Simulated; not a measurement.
# Converging the field response of a BaO (001) film

Which settings does the induced dipole of a BaO (001) film need, and which can be cut?

Main program and level: unnamed code; plane-wave DFT, PBE, built-in PAW, in the first sound run; inputs show where later runs differ.

**1. The starting structure**

The cell holds 10 atoms: 5 Ba and 5 O. Its edges and angles: a = 3.917 Å, b = 3.917 Å, c = 29.080 Å, α = 90.0°, β = 90.0°, γ = 90.0°. It derives from BaO (rocksalt BaO). Vacuum lies along c.

**2. Single point, setting first choice**

The first choice: the default cutoff of 420 eV, a 8×8×1 mesh, 18 Å of vacuum, 0.1 V/Å and a tight threshold. Each later run changes one input against this one; other functionals and files bring their own cutoffs.

File input.yaml:

```yaml
crystal:
  lattice:
    - [3.91737157, 0.0, 0.0]
    - [0.0, 3.91737157, 0.0]
    - [0.0, 0.0, 29.08]
  atoms:
    - { symbol: Ba, position: [0.5, 0.5, 0.3094910591] }
    - { symbol: O, position: [0.0, 0.0, 0.3094910591] }
    - { symbol: Ba, position: [0.0, 0.0, 0.4047455296] }
    - { symbol: O, position: [0.5, 0.5, 0.4047455296] }
    - { symbol: Ba, position: [0.5, 0.5, 0.5] }
    - { symbol: O, position: [0.0, 0.0, 0.5] }
    - { symbol: Ba, position: [0.0, 0.0, 0.5952544704] }
    - { symbol: O, position: [0.5, 0.5, 0.5952544704] }
    - { symbol: Ba, position: [0.5, 0.5, 0.6905089409] }
    - { symbol: O, position: [0.0, 0.0, 0.6905089409] }
kpoints:
  mp_grid: { grid: [8, 8, 1] }
hamiltonian:
  xc: pbe
scf:
  occupations: { method: fixed }
  convergence: { dr2_threshold: 1.0e-10 }
efield:
  axis: 3
  dipole_correction: true
  ramp_position: 0.97
  ramp_width: 0.06
  amplitude: 0.1
output:
  write_potential: true
  write_density: true
  volumetric_format: npy
```

Run with:

```
dft run input.yaml --threads 4 --pin off --max-ram 6144MiB --backend cpu --events-out ev --progress --plain --runs-dir out
```

Numbers of over 12 decimals in the logs are rounded to 6 here.

Log:

```text
Engine: dft, x86_64-unknown-linux-gnu
Pseudopotentials: kind: paw
Pseudopotential: Ba, paw, valence charge 10, recommended cutoff 420 eV (normal), Ba.paw
Pseudopotential: O, paw, valence charge 6, recommended cutoff 420 eV (normal), O.paw
Functional definition: PBE
  parameter kappa = 0.804
  parameter beta = 0.066725
  exchange = pbe_x(kappa = kappa, mu = beta*pi^2/3)
  correlation = pbe_c(beta = beta)
Crystal: 10 atoms, lattice volume = 446.256 Å³
Basis set: ecut = 420 eV, 8809 PW (Γ)
Bands: 50, of which v1, the nominal top of the filled ones, is band 40 counted from 1 (39 counted from 0)
Symmetry: 8 space group operations
k-points: 15 of 64
Non-local potential: Ba, projectors of the file, l = 0: 3, l = 1: 2, l = 2: 2, l = 3: 2
Non-local potential: O, projectors of the file, l = 0: 2, l = 1: 2, l = 2: 1
PAW form: soft (Blöchl's): semilocal exchange-correlation on the pseudo side does not see the compensation charge
PAW one-centre angular grid: Ba, 194 points (default); XC on 64 Gauss nodes
PAW one-centre angular grid: O, 110 points (default); XC on 64 Gauss nodes
Initial density: superposition of atomic densities (neutral atoms: chi_scale 0, normalization atom, screened)
Initial wavefunctions: pseudopotential atomic-orbital guess
Functional: x = pbe(κ = 0.804, μ = 0.219515), c = pbe(β = 0.066725)
SCF iter   1: F=—  HF=-32611.848052 eV  |F-HF|=—  |Δ(HF+E_count)|=         —  Δρ=9.37e-2  dr2=5.56e1  ethr=3.10e-3  p=0.128 e·Å  D=5.19e-2 V/Å  ΔV_dip=-1.51 eV  dr2_dipole=3.07e-3  V_vac-E_F(+/−)=13.02/11.85 eV  ⟨swp⟩=8.4  Hψ=3330  notcnv=0  defer=115
efield: sawtooth ramp at fractional position 0.9700 (set: `efield.ramp_position`, or a place that a band, a saddle search or an elastic batch's reference lends), width 0.0600; the density the first Hamiltonian is built on has a dipole p = 0.128 e·Å; the dipole correction subtracts the counter field D = 5.19e-2 V/Å, which shifts the + side's vacuum level by -1.51 eV against the − side's; the planar-averaged density in the ramp window peaks in size at 1.1e-6 e/Å³
preconditioner: auto → Resta (q_TF=auto, 2.049 Å⁻¹)  ε∞=2.2  [insulator: Δε(μ)=4.815 eV  Ē_g=13.662 eV  n_scr=62 (ndim 8)  ℏωp=14.7 eV  f_vac=0.443  ε∞_Penn≈2.2  vacuum switching on, ρ_ref=1.4e-2 e/Å³]
SCF iter   2: F=—  HF=-32601.068841 eV  |F-HF|=—  |Δ(HF+E_count)|=    1.08e1  Δρ=8.11e-2  dr2=2.05e1  ethr=3.10e-3  p=0.094 e·Å  D=3.81e-2 V/Å  ΔV_dip=-1.11 eV  dr2_dipole=2.32e-3  V_vac-E_F(+/−)=5.48/3.91 eV  ⟨swp⟩=5.3  Hψ=2097  notcnv=0  defer=111  κ⁻¹=1.0e0(r=1)
SCF iter   3: F=—  HF=-32597.473536 eV  |F-HF|=—  |Δ(HF+E_count)|=    3.60e0  Δρ=1.48e-2  dr2=2.11e0  ethr=3.10e-3  p=0.112 e·Å  D=4.53e-2 V/Å  ΔV_dip=-1.32 eV  dr2_dipole=9.70e-4  V_vac-E_F(+/−)=6.48/5.12 eV  ⟨swp⟩=4.1  Hψ=1809  notcnv=0  defer=97  κ⁻¹=4.3e-3(r=2)
SCF iter   4: F=—  HF=-32597.074085 eV  |F-HF|=—  |Δ(HF+E_count)|=   3.99e-1  Δρ=1.05e-2  dr2=4.17e-1  ethr=2.64e-3  p=0.087 e·Å  D=3.54e-2 V/Å  ΔV_dip=-1.03 eV  dr2_dipole=5.53e-4  V_vac-E_F(+/−)=3.94/2.30 eV  ⟨swp⟩=3.3  Hψ=1226  notcnv=0  defer=108  κ⁻¹=3.1e-3(r=3)
SCF iter   5: F=—  HF=-32597.035824 eV  |F-HF|=—  |Δ(HF+E_count)|=   3.83e-2  Δρ=3.75e-3  dr2=6.13e-2  ethr=5.22e-4  p=0.094 e·Å  D=3.82e-2 V/Å  ΔV_dip=-1.11 eV  dr2_dipole=3.38e-5  V_vac-E_F(+/−)=4.07/2.50 eV  ⟨swp⟩=2.3  Hψ=1251  notcnv=0  defer=113  κ⁻¹=7.2e-4(r=4)
SCF iter   6: F=—  HF=-32597.036565 eV  |F-HF|=—  |Δ(HF+E_count)|=   7.40e-4  Δρ=1.63e-3  dr2=1.53e-2  ethr=7.66e-5  p=0.099 e·Å  D=4.01e-2 V/Å  ΔV_dip=-1.17 eV  dr2_dipole=1.89e-5  V_vac-E_F(+/−)=4.11/2.61 eV  ⟨swp⟩=3.1  Hψ=1229  notcnv=0  defer=115  κ⁻¹=2.5e-5(r=5)
SCF iter   7: F=—  HF=-32597.042013 eV  |F-HF|=—  |Δ(HF+E_count)|=   5.45e-3  Δρ=1.34e-3  dr2=1.40e-2  ethr=1.92e-5  p=0.095 e·Å  D=3.85e-2 V/Å  ΔV_dip=-1.12 eV  dr2_dipole=2.71e-5  V_vac-E_F(+/−)=3.82/2.26 eV  ⟨swp⟩=4.5  Hψ=1312  notcnv=0  defer=120  κ⁻¹=7.7e-6(r=6)
SCF iter   8: F=—  HF=-32597.039159 eV  |F-HF|=—  |Δ(HF+E_count)|=   2.85e-3  Δρ=1.47e-4  dr2=1.19e-4  ethr=1.75e-5  p=0.097 e·Å  D=3.94e-2 V/Å  ΔV_dip=-1.15 eV  dr2_dipole=1.31e-7  V_vac-E_F(+/−)=3.93/2.40 eV  ⟨swp⟩=3.0  Hψ=986  notcnv=0  defer=120  κ⁻¹=7.5e-7(r=7)
SCF iter   9: F=—  HF=-32597.039194 eV  |F-HF|=—  |Δ(HF+E_count)|=   3.50e-5  Δρ=8.56e-5  dr2=3.30e-5  ethr=1.48e-7  p=0.098 e·Å  D=3.95e-2 V/Å  ΔV_dip=-1.15 eV  dr2_dipole=1.94e-7  V_vac-E_F(+/−)=3.95/2.42 eV  ⟨swp⟩=2.2  Hψ=1205  notcnv=0  defer=119  κ⁻¹=2.8e-7(r=8)
SCF iter  10: F=—  HF=-32597.039200 eV  |F-HF|=—  |Δ(HF+E_count)|=   5.54e-6  Δρ=2.80e-5  dr2=3.15e-6  ethr=4.12e-8  p=0.097 e·Å  D=3.95e-2 V/Å  ΔV_dip=-1.15 eV  dr2_dipole=2.48e-10  V_vac-E_F(+/−)=3.94/2.42 eV  ⟨swp⟩=2.0  Hψ=1160  notcnv=0  defer=113  κ⁻¹=7.9e-8(r=8)
SCF iter  11: F=—  HF=-32597.039264 eV  |F-HF|=—  |Δ(HF+E_count)|=   6.45e-5  Δρ=8.54e-6  dr2=2.59e-7  ethr=3.93e-9  p=0.097 e·Å  D=3.95e-2 V/Å  ΔV_dip=-1.15 eV  dr2_dipole=1.23e-9  V_vac-E_F(+/−)=3.94/2.42 eV  ⟨swp⟩=2.1  Hψ=1207  notcnv=0  defer=104  κ⁻¹=2.4e-7(r=8)
SCF iter  12: F=—  HF=-32597.039264 eV  |F-HF|=—  |Δ(HF+E_count)|=   2.10e-7  Δρ=4.42e-6  dr2=6.72e-8  ethr=3.24e-10  p=0.097 e·Å  D=3.95e-2 V/Å  ΔV_dip=-1.15 eV  dr2_dipole=1.44e-10  V_vac-E_F(+/−)=3.94/2.42 eV  ⟨swp⟩=2.0  Hψ=1225  notcnv=0  defer=105  κ⁻¹=3.0e-7(r=8)
SCF iter  13: F=—  HF=-32597.039264 eV  |F-HF|=—  |Δ(HF+E_count)|=   7.05e-8  Δρ=1.46e-6  dr2=7.24e-9  ethr=8.41e-11  p=0.097 e·Å  D=3.95e-2 V/Å  ΔV_dip=-1.15 eV  dr2_dipole=3.62e-12  V_vac-E_F(+/−)=3.94/2.42 eV  ⟨swp⟩=2.0  Hψ=1217  notcnv=0  defer=105  κ⁻¹=7.6e-8(r=8)
SCF iter  14: F=—  HF=-32597.039264 eV  |F-HF|=—  |Δ(HF+E_count)|=   1.37e-8  Δρ=3.28e-7  dr2=3.27e-10  ethr=9.05e-12  p=0.097 e·Å  D=3.95e-2 V/Å  ΔV_dip=-1.15 eV  dr2_dipole=2.53e-13  V_vac-E_F(+/−)=3.94/2.42 eV  ⟨swp⟩=2.0  Hψ=1262  notcnv=0  defer=105  κ⁻¹=6.9e-9(r=8)
SCF iter  15: F=-32597.039264 eV  HF=-32597.039264 eV  |F-HF|=1.02e-10  |Δ(HF+E_count)|=  4.91e-10  Δρ=1.79e-7  dr2=8.23e-11  ethr=1.00e-12  p=0.097 e·Å  D=3.95e-2 V/Å  ΔV_dip=-1.15 eV  dr2_dipole=8.08e-15  V_vac-E_F(+/−)=3.94/2.42 eV  ⟨swp⟩=21.1  Hψ=4724  notcnv=0
SCF 1 converged in 15 iterations: F = -32597.039264 eV  dr2 = 8.23e-11
  greatest PAW one-centre occupation: 0.955 electrons in one spin orbital (limit 2), on the Ba atom at site 6 (counted from 0), in its partial waves of l = 0
WARN: The output density's exchange-correlation potential varies sharply where the density is thin. Do not read a vacuum level from v_tot or v_xc, or from such a field of the output density. On a cell that repeats whose density bears no net charge and no dipole along the vacuum's axis use v_es (v_loc + v_h of the components); under efield.dipole_correction with no amplitude use v_es + v_field, which holds any externa [...]
SCF converged after 15 iterations
Stability not checked: this state was not tested for a lower state beside it, because the mixer in use, unlike msr1, does not test its closes by its own steps (another_mixer; see scf.mixing.algorithm and scf.lower_state_search)
Free energy (F): -32597.039264 eV
Harris-Foulkes:  -32597.039264 eV  (|F-HF|=1.02e-10)
Internal energy: -32597.039264 eV  (E = F + TS)
E sigma→0 (E₀):  -32597.039264 eV
Fermi energy:    2.539559 eV
Dipole field:    D = 0.039467 V/Å  (p = 0.097331 e·Å, saw-weighted, corrected)
Work function:   not extracted (applied field tilts the vacuum); planar V_es + V_field profile in the machine report
Levels:          The Fermi level and band energies are counted from a zero that moves with the ramp; work functions are not
--- Per-component energies (eV) ---
  E_band       = -582.078800
  E_kinetic    = 1719.794399
  E_local      = -54279.885219  (includes V_loc(G=0)·N_el)
  E_nonlocal   = 524.741692
  E_hartree    = 26483.446758
  E_xc         = -1217.937328
  E_vxc        = -1159.921983  (∫ρ·V_xc dr)
  E_paw        = -26916.554244  (= ΣΔE_a)
  E_vpaw       = -353.707410  (= ΣTr[D̂ρ^β])
  E_aug_tail   = 0.011864  (compensation charges beyond the density's cutoff)
  E_efield     = -0.007812  (sawtooth field / dipole correction)
  E_vefield    = -0.005892  (∫n·V_field dr)
  E_ewald      = 21089.350628
  E_smearing   = -0.000000  (= −TS)
  E_closure    = -0.000000  (closes the sum)
  Σ components = -32597.039264   (vs F -32597.039264, Δ=0.00e0)
--- Band table (eV; the first three rows and the last of 15) ---
  k-point 0: bands = [... 36 lower, 2.1152, 2.1800, 2.3573, 2.3573, 4.3550, 4.4725, 4.7687, 5.0253, ... 6 higher]
  k-point 1: bands = [... 36 lower, 1.9462, 2.0967, 2.1497, 2.1878, 4.6342, 4.7228, 5.1178, 5.1969, ... 6 higher]
  k-point 2: bands = [... 36 lower, 1.6077, 1.6936, 1.8075, 2.0396, 5.0717, 5.6341, 5.6954, 6.0240, ... 6 higher]
  k-point 14: bands = [... 36 lower, 2.3000, 2.3000, 2.5396, 2.5396, 4.5431, 4.5431, 5.3780, 5.3780, ... 6 higher]
```

It took 11 s on 4 threads of Intel Xeon Platinum 8488C (Sapphire Rapids), shared host; peak memory 1 GiB; 40 s of CPU time.

Numbers from this step:

- gap on the k-mesh: 1.815 eV
- dipole along the normal: 0.09733 e·Å
- equivalent conductor thickness p/(ε₀AE): 11.48 Å

Running mean over 2.77 Å of the planar mean, with the applied field; the ramp of the sawtooth is left out. The electron's electrostatic potential energy less the highest filled level by z:

z (Å), electron's electrostatic potential energy less the highest filled level (eV) and a bar from the least value:
```
      3.5       2.68 ##########################
      4.0       2.73 ##########################
      4.5       2.78 ##########################
      5.0       2.82 ###########################
      5.5       2.85 ###########################
      6.0       2.85 ###########################
      6.5       2.72 ##########################
      7.0       1.99 #######################
      7.5       0.06 ################
      8.0      -2.25 #######
      8.5      -3.53 ##
      9.0      -3.94 #
      9.5      -4.07 
     10.0      -4.12 
     10.5      -4.14 
     11.0      -4.15 
     11.5      -4.17 
     12.0      -4.18 
     12.5      -4.18 
     13.0      -4.17 
     13.5      -4.16 
     14.0      -4.15 
     14.5      -4.14 
     15.0      -4.13 
     15.5      -4.12 
     16.0      -4.10 
     16.5      -4.08 
     17.0      -4.06 
     17.5      -4.03 #
     18.0      -4.00 #
     18.5      -3.96 #
     19.0      -3.92 #
     19.5      -3.86 #
     20.0      -3.72 ##
     20.5      -3.38 ###
     21.0      -2.24 #######
     21.5       0.01 ################
     22.0       2.16 ########################
     22.5       3.13 ############################
     23.0       3.40 #############################
     23.5       3.51 #############################
     24.0       3.57 #############################
     24.5       3.63 ##############################
     25.0       3.68 ##############################
     25.5       3.73 ##############################
```

The dipole corresponds to a conductor 11.477 Å thick.

**3. Single point, box 29.1 Å**

Edit input.yaml of step 2 so:

```diff
@@ -29,2 +29,4 @@
   amplitude: 0.1
+basis:
+  ecutwfc: "250 eV"
 output:
```

Log:

```text
Warning: basis.ecutwfc = 250 eV is below the records' recommended 420 eV, and the density's cutoff is lower with it unless basis.ecutrho_ratio is high enough to keep the records' density cutoff: compare with a run at a higher cutoff
[...]
k-point 0: bands = [... 36 lower, 2.1240, 2.1639, 2.3667, 2.3667, 4.3499, 4.4406, 4.7679, 5.0008, ... 6 higher]
  k-point 1: bands = [... 36 lower, 1.9638, 2.0933, 2.1366, 2.2049, 4.6047, 4.7185, 5.1156, 5.1763, ... 6 higher]
  k-point 2: bands = [... 36 lower, 1.5904, 1.6684, 1.8176, 2.0233, 5.0441, 5.6154, 5.6901, 6.0205, ... 6 higher]
  k-point 14: bands = [... 36 lower, 2.2871, 2.2871, 2.5263, 2.5263, 4.5366, 4.5366, 5.3724, 5.3724, ... 6 higher]
[key lines of the parts left out:]
SCF converged after 15 iterations
Free energy (F): -32587.613150 eV
Fermi energy:    2.526258 eV
Dipole field:    D = 0.039568 V/Å  (p = 0.097582 e·Å, saw-weighted, corrected)
```

Elapsed: 4.5 s, on 4 threads; peak memory 0.65 GiB; 17 s of CPU time.

The dipole corresponds to a conductor 11.506 Å thick, +0.26 % from the first choice, at 0.43 times its CPU time.

**4. Single point, box 29.1 Å (run 2)**

Edit input.yaml of step 3 so:

```diff
@@ -30,3 +30,3 @@
 basis:
-  ecutwfc: "250 eV"
+  ecutwfc: "330 eV"
 output:
```

Log:

```text
[...]
Crystal: 10 atoms, lattice volume = 446.256 Å³
Basis set: ecut = 330 eV, 6027 PW (Γ)
Bands: 50, of which v1, the nominal top of the filled ones, is band 40 counted from 1 (39 counted from 0)
Symmetry: 8 space group operations
k-points: 15 of 64
[...]
k-point 0: bands = [... 36 lower, 2.1171, 2.1765, 2.3592, 2.3592, 4.3542, 4.4666, 4.7681, 5.0210, ... 6 higher]
  k-point 1: bands = [... 36 lower, 1.9456, 2.0957, 2.1485, 2.1872, 4.6284, 4.7222, 5.1173, 5.1927, ... 6 higher]
  k-point 2: bands = [... 36 lower, 1.6083, 1.6931, 1.8060, 2.0379, 5.0663, 5.6303, 5.6954, 6.0237, ... 6 higher]
  k-point 14: bands = [... 36 lower, 2.2972, 2.2972, 2.5363, 2.5363, 4.5424, 4.5424, 5.3770, 5.3770, ... 6 higher]
[key lines of the parts left out:]
SCF converged after 15 iterations
Free energy (F): -32596.150075 eV
Fermi energy:    2.536314 eV
Dipole field:    D = 0.039477 V/Å  (p = 0.097356 e·Å, saw-weighted, corrected)
```

Wall time 6.6 s (4 threads); peak memory 0.79 GiB.

The dipole corresponds to a conductor 11.480 Å thick, +0.03 % from the first choice, at 0.64 times its CPU time.

**5. Run, box 29.1 Å**

Edit input.yaml of step 4 so:

```diff
@@ -30,3 +30,3 @@
 basis:
-  ecutwfc: "330 eV"
+  ecutwfc: "600 eV"
 output:
```

Log:

```text
[...]
Crystal: 10 atoms, lattice volume = 446.256 Å³
Basis set: ecut = 600 eV, 14869 PW (Γ)
Bands: 50, of which v1, the nominal top of the filled ones, is band 40 counted from 1 (39 counted from 0)
Symmetry: 8 space group operations
k-points: 15 of 64
[...]
k-point 0: bands = [... 36 lower, 2.1154, 2.1801, 2.3574, 2.3574, 4.3550, 4.4756, 4.7687, 5.0274, ... 6 higher]
  k-point 1: bands = [... 36 lower, 1.9463, 2.0968, 2.1498, 2.1880, 4.6374, 4.7228, 5.1178, 5.1991, ... 6 higher]
  k-point 2: bands = [... 36 lower, 1.6077, 1.6938, 1.8076, 2.0397, 5.0748, 5.6363, 5.6954, 6.0241, ... 6 higher]
  k-point 14: bands = [... 36 lower, 2.2999, 2.2999, 2.5395, 2.5395, 4.5431, 4.5431, 5.3781, 5.3781, ... 6 higher]
[key lines of the parts left out:]
SCF converged after 15 iterations
Free energy (F): -32597.068779 eV
Fermi energy:    2.539462 eV
Dipole field:    D = 0.039465 V/Å  (p = 0.097327 e·Å, saw-weighted, corrected)
```

It took 17 s on 4 threads; peak memory 1.5 GiB.

The dipole corresponds to a conductor 11.476 Å thick, -0.00 % from the first choice, at 1.7 times its CPU time.

**6. Single point, box 29.1 Å (run 3)**

Edit input.yaml of step 5 so:

```diff
@@ -17,3 +17,3 @@
 kpoints:
-  mp_grid: { grid: [8, 8, 1] }
+  mp_grid: { grid: [1, 1, 1] }
 hamiltonian:
@@ -29,4 +29,2 @@
   amplitude: 0.1
-basis:
-  ecutwfc: "600 eV"
 output:
```

Log:

```text
[...]
Crystal: 10 atoms, lattice volume = 446.256 Å³
Basis set: ecut = 420 eV, 8809 PW (Γ)
Bands: 50, of which v1, the nominal top of the filled ones, is band 40 counted from 1 (39 counted from 0)
Symmetry: 8 space group operations
k-points: 1
[...]
Internal energy: -32580.801698 eV  (E = F + TS)
E sigma→0 (E₀):  -32580.801698 eV
Fermi energy:    2.921723 eV
Dipole field:    D = 0.046917 V/Å  (p = 0.115705 e·Å, saw-weighted, corrected)
Work function:   not extracted (applied field tilts the vacuum); planar V_es + V_field profile in the machine report
[...]
--- Band table (eV) ---
  k-point 0: bands = [... 36 lower, 2.7385, 2.7385, 2.9217, 2.9217, 3.9914, 4.4682, 4.6186, 5.0152, ... 6 higher]
[key lines of the parts left out:]
SCF converged after 15 iterations
Free energy (F): -32580.801698 eV
```

Elapsed: 1 s, on 4 threads; peak memory 0.46 GiB; 3 s of CPU time.

The dipole corresponds to a conductor 13.643 Å thick, +18.88 % from the first choice, at 0.076 times its CPU time.

**7. Run, box 29.1 Å (run 2)**

Edit input.yaml of step 6 so:

```diff
@@ -17,3 +17,3 @@
 kpoints:
-  mp_grid: { grid: [1, 1, 1] }
+  mp_grid: { grid: [2, 2, 1] }
 hamiltonian:
```

Log:

```text
[...]
Crystal: 10 atoms, lattice volume = 446.256 Å³
Basis set: ecut = 420 eV, 8809 PW (Γ)
Bands: 50, of which v1, the nominal top of the filled ones, is band 40 counted from 1 (39 counted from 0)
Symmetry: 8 space group operations
k-points: 3 of 4
[...]
Work function:   not extracted (applied field tilts the vacuum); planar V_es + V_field profile in the machine report
[...]
--- Band table (eV) ---
  k-point 0: bands = [... 36 lower, 2.1794, 2.2264, 2.4068, 2.4068, 4.3522, 4.4750, 4.7615, 5.0141, ... 6 higher]
  k-point 1: bands = [... 36 lower, 1.3614, 1.4246, 1.5716, 1.9125, 6.4353, 6.5436, 6.8588, 6.8641, ... 6 higher]
  k-point 2: bands = [... 36 lower, 2.3610, 2.3610, 2.5860, 2.5860, 4.5403, 4.5403, 5.3727, 5.3727, ... 6 higher]
[key lines of the parts left out:]
SCF converged after 15 iterations
Free energy (F): -32596.699276 eV
Fermi energy:    2.585987 eV
Dipole field:    D = 0.040216 V/Å  (p = 0.099180 e·Å, saw-weighted, corrected)
```

Wall time 1.9 s (4 threads); peak memory 0.72 GiB; 6.6 s of CPU time.

The dipole corresponds to a conductor 11.695 Å thick, +1.90 % from the first choice, at 0.17 times its CPU time.

**8. Single point, box 29.1 Å (run 4)**

Edit input.yaml of step 7 so:

```diff
@@ -17,3 +17,3 @@
 kpoints:
-  mp_grid: { grid: [2, 2, 1] }
+  mp_grid: { grid: [4, 4, 1] }
 hamiltonian:
```

Log:

```text
[...]
Crystal: 10 atoms, lattice volume = 446.256 Å³
Basis set: ecut = 420 eV, 8809 PW (Γ)
Bands: 50, of which v1, the nominal top of the filled ones, is band 40 counted from 1 (39 counted from 0)
Symmetry: 8 space group operations
k-points: 6 of 16
[...]
k-point 0: bands = [... 36 lower, 2.1178, 2.1819, 2.3595, 2.3595, 4.3555, 4.4728, 4.7691, 5.0253, ... 6 higher]
  k-point 1: bands = [... 36 lower, 1.6096, 1.6955, 1.8096, 2.0414, 5.0720, 5.6341, 5.6960, 6.0246, ... 6 higher]
  k-point 2: bands = [... 36 lower, 1.3217, 1.3829, 1.5275, 1.8721, 6.4326, 6.5344, 6.8638, 6.8646, ... 6 higher]
  k-point 5: bands = [... 36 lower, 2.3025, 2.3025, 2.5417, 2.5417, 4.5434, 4.5434, 5.3782, 5.3782, ... 6 higher]
[key lines of the parts left out:]
SCF converged after 15 iterations
Free energy (F): -32597.032819 eV
Fermi energy:    2.541671 eV
Dipole field:    D = 0.039480 V/Å  (p = 0.097364 e·Å, saw-weighted, corrected)
```

Wall time 3.8 s (4 threads); peak memory 0.77 GiB.

The dipole corresponds to a conductor 11.481 Å thick, +0.03 % from the first choice, at 0.36 times its CPU time.

(Continued in part 2 of 3.)

[Logs are printed without paths, hosts, clocks, repeated set-up lines and the standing remarks that a program may print on its own settings, such as how far it seeks lower states.]

[Hosts, paths, dates, database ids (printed as entryN), source tags and the programs' standing remarks are cut or masked in the printed files.]

[Maps of the electrostatic potential energy from the program leave out the sawtooth potential of an applied field or a dipole correction, so their vacuum need not be flat; planar profiles and work functions include it.]
